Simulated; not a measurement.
**AlAs (honeycomb monolayer): converging the G0W0 gap**

Aim: see how the G0W0 gap of AlAs (honeycomb monolayer) on PBE moves with empty bands and screening cutoff, and what each rung costs.

Program: an electronic-structure code. Level of theory: G0W0 on PBE, plane waves, PAW; PAW set soft_1. Results are calculated unless marked as measured.

Most raw output is cut from this account.

### Step 1. The starting structure

The cell holds 2 atoms: 1 Al and 1 As. Its edges and angles: a = 4.057 Å, b = 4.057 Å, c = 24.100 Å, α = 90.0°, β = 90.0°, γ = 120.0°. Vacuum lies along c.

The structure was relaxed with PBE. The runs that relaxed it are not among those shown. The Coulomb interaction is cut off across the vacuum.

### Step 2. 109 empty bands, screening to 27 eV

G0W0 replaces the xc potential by the self-energy, built once from these orbitals. Only a window of levels is corrected, while the sums run over the empty bands that the input names. This step takes PAW set soft_1 files.

input.yaml

```yaml
crystal:
  lattice:
    - [4.0571401681, 0.0, 0.0]
    - [-2.0285700841, 3.5135864523, 0.0]
    - [0.0, 0.0, 24.1]
  atoms:
    - { symbol: Al, position: [0.3333333333, 0.6666666667, 0.4909460612] }
    - { symbol: As, position: [0.6666666667, 0.3333333333, 0.5090539388] }
  periodic: [true, true, false]
kpoints:
  mp_grid: { grid: [6, 6, 1] }
hamiltonian:
  xc: pbe
  pseudopotentials: { kind: paw, paw: { folder: soft_1 } }
scf:
  occupations: { method: fixed }
gw:
  n_empty_bands: 109
  ecut_chi: 27.0
  qp_bands: [v2, c2]
  qp_kpoints: band_edges
  screening: { model: contour_deformation }
```

The run is started by

```
$ dft run input.yaml --threads 8 --pin off --max-ram 17510MiB --backend cpu --events-out ev --progress --plain --runs-dir out
```

It took 11 s on 8 threads of Arm Neoverse V1, shared host; peak memory 1.5 GiB; 80 s of CPU time.

Numbers from this step:

| Item | Value |
| --- | --- |
| bands summed | 118 |
| plane waves in the screening matrix | 111 |
| q-points in the mesh | 36 |
| G0W0 gap on the mesh | 3.071 eV |
| k of the valence top | 0.3333, 0.3333, 0 |
| k of the conduction bottom | 0, 0, 0 |
| starting gap on the mesh | 1.698 eV |
| Z at the valence top | 0.7189 |
| Z at the conduction bottom | 0.7496 |
| least direct G0W0 gap on the computed points | 3.226 eV |

The gap on the mesh goes from 1.70 eV to 3.07 eV, a correction of +1.37 eV. Between the two edge states, bare exchange in place of the xc potential would open the gap by 5.77 eV, and correlation takes back 4.40 eV.

### Step 3. 309 empty bands, screening to 54 eV

Another rung: the empty bands reach about as high as the screening cutoff, so the two stay in balance.

Edit input.yaml of step 2 so:

```diff
@@ -17,4 +17,4 @@
 gw:
-  n_empty_bands: 109
-  ecut_chi: 27.0
+  n_empty_bands: 309
+  ecut_chi: 54.0
   qp_bands: [v2, c2]
```

Elapsed: 55 s, on 8 threads; peak memory 4.3 GiB; 7 min of CPU time.

This step gave:

```yaml
bands_summed: 318
plane_waves_in_the_screening_matrix: 335
q_points_in_the_mesh: 36
g0w0_gap_on_the_mesh: 3.143 eV
k_of_the_valence_top: 0.3333, 0.3333, 0
k_of_the_conduction_bottom: 0, 0, 0
starting_gap_on_the_mesh: 1.698 eV
z_at_the_valence_top: 0.7112
z_at_the_conduction_bottom: 0.7433
least_direct_g0w0_gap_on_the_computed_points: 3.309 eV
```

Against the run with 6×6×1 mesh, 109 empty bands, screening to 27 eV, PAW set soft_1 files, the gap moves by +0.07 eV.

### Step 4. 666 empty bands, screening to 90 eV

Edit input.yaml of step 3 so:

```diff
@@ -16,5 +16,6 @@
   occupations: { method: fixed }
+  convergence: { dr2_threshold: 1.0e-10 }
 gw:
-  n_empty_bands: 309
-  ecut_chi: 54.0
+  n_empty_bands: 666
+  ecut_chi: 90.0
   qp_bands: [v2, c2]
```

It took 4.6 min on 8 threads; peak memory 12 GiB.

This step gave:

```yaml
bands_summed: 675
plane_waves_in_the_screening_matrix: 679
g0w0_gap_on_the_mesh: 3.178 eV
k_of_the_valence_top: 0.3333, 0.3333, 0
k_of_the_conduction_bottom: 0, 0, 0
starting_gap_on_the_mesh: 1.698 eV
least_direct_g0w0_gap_on_the_computed_points: 3.409 eV
```

Against the run with 6×6×1 mesh, 309 empty bands, screening to 54 eV, PAW set soft_1 files, the gap moves by +0.04 eV.

### Step 5. 1223 empty bands, screening to 135 eV

Edit input.yaml of step 4 so:

```diff
@@ -16,6 +16,5 @@
   occupations: { method: fixed }
-  convergence: { dr2_threshold: 1.0e-10 }
 gw:
-  n_empty_bands: 666
-  ecut_chi: 90.0
+  n_empty_bands: 1223
+  ecut_chi: 135.0
   qp_bands: [v2, c2]
```

Run time: 23 min. Hardware: 8 threads; peak memory 14 GiB.

This step gave:

```
bands summed                                 : 1232
plane waves in the screening matrix          : 1197
G0W0 gap on the mesh                         : 3.180 eV
k of the valence top                         : 0.3333, 0.3333, 0
k of the conduction bottom                   : 0, 0, 0
starting gap on the mesh                     : 1.698 eV
least direct G0W0 gap on the computed points : 3.467 eV
```

Against the run with 6×6×1 mesh, 666 empty bands, screening to 90 eV, PAW set soft_1 files, the gap moves by +0.002 eV.

### Step 6. Changing the k mesh: 3×3×1 mesh, 309 empty bands, screening to 54 eV, PAW set soft_1 files

Only the mesh changes. It samples the long-range screening, which converges on its own terms. Bands and cutoff differ from the step before, so it is read against an earlier run that matches them.

Edit input.yaml of step 5 so:

```diff
@@ -10,3 +10,3 @@
 kpoints:
-  mp_grid: { grid: [6, 6, 1] }
+  mp_grid: { grid: [3, 3, 1] }
 hamiltonian:
@@ -17,4 +17,4 @@
 gw:
-  n_empty_bands: 1223
-  ecut_chi: 135.0
+  n_empty_bands: 309
+  ecut_chi: 54.0
   qp_bands: [v2, c2]
```

Elapsed: 18 s, on 8 threads; peak memory 2 GiB.

This step gave:

```
bands summed                                 : 318
plane waves in the screening matrix          : 335
G0W0 gap on the mesh                         : 2.815 eV
k of the valence top                         : 0.3333, 0.3333, 0
k of the conduction bottom                   : 0, 0, 0
starting gap on the mesh                     : 1.684 eV
least direct G0W0 gap on the computed points : 2.950 eV
```

Against the run with 6×6×1 mesh, 309 empty bands, screening to 54 eV, PAW set soft_1 files, the gap moves by −0.33 eV.

### Step 7. Convergence and cost

Times are wall times on 8 threads of Arm Neoverse V1, shared host, good to a factor of about two.

```tsv
mesh	files	frequency	bands summed	cutoff (eV)	start (eV)	G0W0 (eV)	time	host memory (GiB)
6×6×1	PAW set soft_1	contour deformation	118	27	1.698	3.071	11 s	1.5
6×6×1	PAW set soft_1	contour deformation	318	54	1.698	3.143	55 s	4.3
6×6×1	PAW set soft_1	contour deformation	675	90	1.698	3.178	4.6 min	12
6×6×1	PAW set soft_1	contour deformation	1232	135	1.698	3.180	23 min	14
3×3×1	PAW set soft_1	contour deformation	318	54	1.684	2.815	18 s	2.0
```

The parts of the quasiparticle energy at the two band edges (eV; QP = start + Σx + Σc − Vxc):

```tsv
run	edge	start	Σx	Σc	Vxc	Z	QP
118 bands	valence top	-5.19	-13.84	1.54	-11.90	0.72	-5.60
118 bands	conduction bottom	-3.49	-8.01	-2.87	-11.84	0.75	-2.53
318 bands	valence top	-5.19	-13.84	1.27	-11.90	0.71	-5.86
318 bands	conduction bottom	-3.49	-8.01	-3.06	-11.84	0.74	-2.72
675 bands	valence top	-5.19	-13.84	1.10	-11.90	0.71	-6.04
675 bands	conduction bottom	-3.49	-8.01	-3.20	-11.84	0.74	-2.86
1232 bands	valence top	-5.19	-13.84	1.01	-11.90	0.71	-6.13
1232 bands	conduction bottom	-3.49	-8.01	-3.29	-11.84	0.74	-2.95
```

### Step 8. What came out

```json
{"118 bands, 27 eV": "3.071 eV", "318 bands, 54 eV": "3.143 eV", "675 bands, 90 eV": "3.178 eV", "1232 bands, 135 eV": "3.180 eV", "estimated limit in bands and cutoff": "3.18 eV", "mesh and start": "6×6×1, PBE"}
```

A line in one over the bands through the two highest rungs gives 3.18 eV, +0.002 eV from the top rung; the pair below gives 3.21 eV, so the series converges faster than that law. The rungs stand 0.11 eV (118 bands), 0.04 eV (318 bands), 0.00 eV (675 bands) and 0.00 eV (1232 bands) from it. From 118 to 1232 bands the gap moves by +0.11 eV while the time grows 125-fold. Σc changes by −0.53 eV at the valence top and −0.42 eV at the conduction bottom, so the levels themselves move more than the gap between them. On the 3×3×1 mesh in place of 6×6×1 the gap differs by −0.33 eV, of which −0.01 eV is already in the start. The cheapest rung within 0.1 eV of this estimate is that with 318 bands (55 s). The mesh in the plane is coarse for a sheet; gap and any exciton binding can still move on denser ones. The many-body steps are scalar-relativistic: spin-orbit coupling is not in them.

[Paths, hosts, dates, memory and timing lines, banners, echoed tables and standing remarks are left out of the program output.]

[Logs are printed without paths, hosts, clocks, repeated set-up lines and the standing remarks that a program may print on its own settings, such as how far it seeks lower states.]

[Runs of the session that timed out or met a known fault of the program may be left out.]

[Cells called generated may have been cut or substituted from an entry of the Crystallography Open Database or the Materials Project.]

[Hosts, paths, dates, database ids (printed as entryN), source tags and the programs' standing remarks are cut or masked in the printed files.]
